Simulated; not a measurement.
### Current across vacuum gaps: Al(100) / 3.5 Å vacuum / Al(100) and others

The cell holds 24 atoms: 24 Al. Its edges and angles: a = 2.862 Å, b = 2.862 Å, c = 62.028 Å, α = 90.0°, β = 90.0°, γ = 90.0°. It derives from Al. Regions: left lead, 12 atoms (12 Al); right lead, 12 atoms (12 Al). Vacuum lies along c.

| Item | Value |
| --- | --- |
| method | plane-wave DFT, PBEsol, PAW files; density and current solved under bias between two reservoirs (Landauer), atoms on ideal sites |
| program | unnamed code |
| settings of one run | cutoff 420 eV, 7×7×1 k-mesh, Fermi-Dirac occupations, smearing width 0.1 eV, left face Al(100), right face Al(100), gap 3.5 A, plane to plane |
| cost | 4 runs, 7.9 min in all on 8 threads of Arm Neoverse V2, shared host (the runs of this entry) |
| notes | The program’s warnings: xc potential rough in thin density. |
| I/V at 0.25 V, gap 3.5 Å | 0.4435 G0 per cell |
| I/V at 0.25 V, gap 4.5 Å | 0.1053 G0 per cell |
| I/V at 0.25 V, gap 5.5 Å | 0.01855 G0 per cell |
| I/V at 0.25 V, gap 6.5 Å | 0.002307 G0 per cell |
| decay constant β over all gaps | 1.75 Å⁻¹ |
| decay constant β between the two widest gaps | 2.08 Å⁻¹ |
| apparent barrier ħ²β²/8m from the widest gaps | 4.14 eV |

Between the two widest gaps the current (at 0.25 V) falls by a factor of 8.0 per ångström (β = 2.1 Å⁻¹), an apparent barrier of 4.1 eV. The gaps are counted from plane to plane of nuclei.

[Hosts, paths, dates, database ids (printed as entryN), source tags and the programs' standing remarks are cut or masked in the printed files.]
